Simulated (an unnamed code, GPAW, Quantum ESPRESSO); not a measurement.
# Photoemission of O bridging a bond of graphene in every 14 sites, part 4 of 9

Wanted: the XPS lines and the band structure of O bridging a bond of graphene in every 14 sites.

unnamed code, Quantum ESPRESSO 7.5 and GPAW 26.7.0; DFT, PBE, plane-wave PAW, default files, scalar-relativistic (the session's first sound run).

So far, work function, upper face (eV): step 2 (the plain sheet) 4.25; step 3 (relaxation) 5.29.

### Step 4. Bands, DOS and potential (continued)

Maxima picked by a test of local sharpness, so broad peaks and shoulders can be missing; peaks within 0.45 eV of a curve's cut are left out. Valence peaks, by row:

```csv
photon energy (eV),binding energy (eV),height (% of the maximum within 13 eV),main shell,its share (%)
21.2,6.268,100,C 2p,90.36
21.2,2.118,69.73,C 2p,67.35
150,22.87,51.71,O 2s,68.35
150,16.92,63.52,C 2s,81.35
150,15.92,62.64,C 2s,78.65
150,14.12,66.09,C 2s,70.92
150,11.92,57.3,C 2s,57.91
150,6.318,90.39,C 2p,51.63
150,4.818,65.46,C 2p,56.15
150,2.118,100,O 2p,73
1487,22.87,140.8,O 2s,81.34
1487,18.27,120.1,C 2s,90.89
1487,16.97,132.5,C 2s,87.51
1487,15.97,127.5,C 2s,86.59
1487,14.17,132.7,C 2s,79.33
1487,12.02,100,C 2s,74.63
1487,2.168,24.66,O 2p,59.19
2150,22.87,145.5,O 2s,82.18
2150,18.32,120.3,C 2s,90.72
2150,16.97,132.7,C 2s,87.3
2150,15.97,127.7,C 2s,86.42
2150,14.17,133.2,C 2s,79
2150,12.02,100,C 2s,74.57
2150,2.168,18.7,O 2p,53.03
5950,22.87,156.5,O 2s,83.98
5950,18.32,119.4,C 2s,89.96
5950,16.97,132,C 2s,86.35
5950,15.97,127,C 2s,85.47
5950,14.12,133.4,C 2s,77.23
5950,12.02,100,C 2s,73.33
5950,2.218,10.54,C 2s,51.54
```

From the Fermi level. The planar mean, electrostatic potential by z:

z (Å), planar mean, electrostatic potential (eV) and a bar from the least value:
```
      0.0        4.9 ##############################
      0.5        4.6 #############################
      1.0        4.4 #############################
      1.5        4.4 #############################
      2.0        4.4 #############################
      2.5        4.4 #############################
      3.0        4.4 #############################
      3.5        4.4 #############################
      4.0        4.4 #############################
      4.5        4.4 #############################
      5.0        4.3 #############################
      5.5        4.0 #############################
      6.0        1.9 ###########################
      6.5       -9.6 ################
      7.0      -26.6 
      7.5      -10.7 ###############
      8.0        0.9 ##########################
      8.5        2.5 ###########################
      9.0        4.2 #############################
      9.5        5.1 ##############################
     10.0        5.3 ##############################
     10.5        5.3 ##############################
     11.0        5.3 ##############################
     11.5        5.3 ##############################
     12.0        5.3 ##############################
     12.5        5.3 ##############################
     13.0        5.3 ##############################
     13.5        5.3 ##############################
     14.0        5.3 ##############################
     14.5        5.3 ##############################
     15.0        5.1 ##############################
```

The intensity has structure finer than the step of the table below, so its rows give means over 1 eV, whole bins alone (the curve runs from -24.8 to 1.46 eV). Peaks (eV: height): O K -6.2: 33.1, -2.1: 99.0; O K, E along x -6.1: 49.7, -2.1: 83.4; O K, E along y -2.1: 202; O K, E along z -22.8: 9.93, -6.4: 29.1, -4.6: 31.1, -3.1: 19.8; C K -6.1: 100.0.

Shapes are the site's partial DOS without matrix elements, which overweights lines from ligand s bands. Intensity against emission energy less the core level's binding energy, zero at the top of the filled bands on the mesh; means over each step; 7 of 8 lines; values in % of the unpolarised maximum:

```csv
emission energy less the core level's binding energy (eV),O K,"O K, E along x","O K, E along y","O K, E along z",C K,"C K, E along x","C K, E along y"
-24,1.03,0.0630,0.0491,2.97,1.43,1.76,1.20
-23,2.87,0.0735,0.0563,8.49,3.69,4.49,2.78
-22,1.46,0.0879,0.0659,4.23,2.15,2.68,1.86
-21,0.490,0.110,0.0799,1.28,1.32,1.75,1.51
-20,0.297,0.152,0.106,0.632,1.80,2.49,2.35
-19,0.300,0.279,0.181,0.440,4.61,6.57,6.33
-18,0.363,0.452,0.272,0.367,8.64,12.7,12.1
-17,0.530,0.771,0.444,0.376,13.0,18.9,18.5
-16,0.718,1.04,0.606,0.506,15.7,22.7,22.6
-15,0.949,1.29,0.682,0.879,17.3,25.3,24.6
-14,1.63,2.00,1.02,1.89,19.8,27.8,28.5
-13,2.17,2.36,1.39,2.76,22.2,30.4,33.5
-12,3.39,3.18,1.94,5.04,28.3,41.2,41.0
-11,4.54,4.30,2.54,6.78,28.2,41.2,40.4
-10,6.21,5.69,3.90,9.04,34.1,49.7,49.2
-9,9.35,7.84,5.74,14.5,40.0,57.7,57.1
-8,15.3,15.6,9.39,20.9,50.6,67.7,68.6
-7,24.7,30.0,16.9,27.0,81.6,86.3,89.1
-6,27.6,38.8,19.3,24.8,92.0,92.0,92.7
-5,21.7,25.1,15.9,24.2,75.9,67.2,66.1
-4,15.7,14.9,14.6,17.5,63.8,46.5,47.9
-3,27.2,20.3,43.2,18.1,54.8,28.9,30.7
-2,65.2,56.9,129,10.1,48.1,12.1,13.4
-1,10.6,11.0,14.7,6.03,25.2,3.39,2.94
0,2.79,2.90,2.42,3.04,6.59,1.60,1.41
```

Sums over each group's atoms; left-over states aren't shared out by site. Site centres, by row:

```csv
group,element,shell,occupied states,centre of occupied part (eV),centre up to the window's top (eV)
centre,O,2s,1.752,-17.22,-16.23
centre,O,2p,4.583,-5.384,-4.244
centre,C,2s,3.618,-14.77,-14.33
centre,C,2p,11.84,-8.117,-6.146
next shell,C,2s,8.16,-14.4,-14.29
next shell,C,2p,27.43,-7.284,-5.276
far,C,2s,0.9048,-14.42,-14.31
far,C,2p,3.047,-7.316,-5.181
```

Window up to 6.5 eV. Shell moments, by row:

```csv
element,shell,occupied states an atom,centre of occupied part (eV),rms width of occupied part (eV),centre up to the window's top (eV),rms width up to the window's top (eV)
O,2s,1.752,-17.22,6.351,-16.23,7.689
O,2p,4.583,-5.384,4.199,-4.244,4.981
C,2s,0.9059,-14.51,4.013,-14.31,4.436
C,2p,3.022,-7.519,4.437,-5.507,5.888
```

Shapes are the site's partial DOS without matrix elements, which overweights lines from ligand s bands. Emission peaks, by row:

```csv
line,energy (eV),height (%)
O K,-6.218,33.24
O K,-4.718,24.15
O K,-2.118,100
"O K, E along x",-6.168,49.95
"O K, E along x",-4.968,27.18
"O K, E along x",-2.118,84.5
"O K, E along y",-6.168,22.23
"O K, E along y",-4.768,17.31
"O K, E along y",-2.118,203.8
"O K, E along z",-22.87,9.963
"O K, E along z",-6.468,29.14
"O K, E along z",-4.618,31.24
"O K, E along z",-3.118,19.81
"O K, E along z",-0.7182,6.729
C K,-14.02,20.62
C K,-11.87,28.78
C K,-6.168,100
C K,-4.618,77.94
C K,-3.268,59.5
C K,-2.018,54.42
"C K, E along x",-22.87,5.246
"C K, E along x",-14.07,28.85
"C K, E along x",-11.82,42.36
"C K, E along x",-6.368,100.3
"C K, E along x",-4.618,69.77
"C K, E along x",-3.218,35.06
"C K, E along x",-2.218,16.14
"C K, E along y",-14.02,29.67
"C K, E along y",-6.518,100.1
"C K, E along y",-2.168,18.11
"C K, E along z",-6.868,84.47
"C K, E along z",-6.118,101.8
"C K, E along z",-4.668,101.2
"C K, E along z",-3.318,107.1
"C K, E along z",-2.618,108
"C K, E along z",-1.918,134.7
```

The broadened DOS, unweighted empty DOS by E, zero at the top of the filled bands on the mesh; read off at these points:

E (eV), broadened DOS, unweighted empty DOS (states/eV/cell) and a bar:
```
    -0.94       0.00 
    -0.64       0.00 
    -0.34       0.02 
    -0.04       0.14 #
     0.06       0.21 #
     0.36       0.51 ##
     0.66       0.87 ####
     0.96       1.28 ######
     1.36       1.74 ########
     1.66       2.07 #########
     1.96       1.94 ########
     2.26       1.77 ########
     2.66       2.22 ##########
     2.96       2.29 ##########
     3.26       1.90 ########
     3.56       2.14 #########
     3.96       3.32 ##############
     4.26       3.56 ###############
     4.56       3.37 ###############
     4.86       3.63 ################
     5.26       4.78 #####################
     5.56       6.02 ##########################
     5.86       6.94 ##############################
```

Recipe: projected DOS times atomic cross section and asymmetry factor (linear light, 0° from the polarisation), occupied states only, Fermi edge at 20 K, a Lorentzian width of 0.1 eV growing by 0.05 eV per eV of binding energy, and a resolution of 0.6 eV. Each atom is damped by exp[−depth/(λ cos θ)], θ = 0° from the normal, λ from the universal curve. Curves are cut 10 eV under the photon energy, above any shell that the free atom's threshold puts out of reach, or at the lower edge of the window: 11.2 eV at 21.2 eV, 24.9 eV at 150 eV, 24.9 eV at 1486.7 eV, 24.9 eV at 2150 eV and 24.9 eV at 5950 eV. Matrix elements of the solid and inelastic losses aren't modelled, nor non-dipole terms, which matter above 3 keV.

Share of each shell in the spectrum's area (%), by photon energy:

```csv
shell,21.2 eV,150 eV,1486.7 eV,2150 eV,5950 eV
O 2s,0.0,12.4,28.9,30.4,33.6
O 2p,10.1,17.9,2.6,1.8,0.6
C 2s,1.8,40.6,65.5,65.9,65.2
C 2p,88.1,29.2,3.1,1.9,0.6
```

Cross sections used, in Mb an electron:

```csv
shell,21.2 eV,150 eV,1486.7 eV,2150 eV,5950 eV
O 2s,-,0.15,9.4e-4,3.5e-4,1.8e-5
O 2p,2.7,0.098,6.3e-5,1.6e-5,3.1e-7
C 2s,0.58,0.084,3.1e-4,1.1e-4,5.1e-6
C 2p,2.7,0.024,9.8e-6,2.3e-6,4.0e-8
```

States with weight above 0.08 nearest the zero at K of the zone, within the window kept, -10.0 to 4.2 eV (levels that the program groups as degenerate share a row):

```csv
E (eV),"weight, total",spin
-2.05,0.10,down
-2.05,0.10,up
-1.88,0.12,down
-1.88,0.12,up
-0.57,0.62,down
-0.57,0.62,up
0.87,0.75,down
0.87,0.75,up
1.83,0.22,down
1.83,0.22,up
```

States with weight above 0.08 nearest the zero at Γ of the zone, within the window kept, -10.0 to 4.2 eV (levels that the program groups as degenerate share a row):

```csv
E (eV),"weight, total",spin
-2.92,0.77,down
-2.92,0.77,up
-2.69,0.86,down
-2.69,0.86,up
-2.06,0.09,down
-2.06,0.09,up
1.66,0.12,down
1.66,0.12,up
3.73,0.98,down
3.73,0.98,up
```

The largest force component on a free atom is 0.025 eV/Å, so the atoms are at rest for these settings too. The starting moments died away, so the state found is non-magnetic.

Cost of the run (unnamed code, SCF, states at listed k-points, fields at the nuclei and DOS, PBE, spin-polarised, C14O, 15 atoms, k-mesh 12×12×1, cutoff 420 eV): 47 s of wall time on 8 threads of AMD EPYC 9R45 (Zen 5), shared host.

(Continued in part 5 of 9.)

[Logs are printed without paths, hosts, clocks, repeated set-up lines and the standing remarks that a program may print on its own settings, such as how far it seeks lower states.]

[Hosts, paths, dates, database ids (printed as entryN), source tags and the programs' standing remarks are cut or masked in the printed files.]

[Maps of the electrostatic potential energy from the unnamed code leave out the sawtooth potential of an applied field or a dipole correction, so their vacuum need not be flat; work functions include it.]
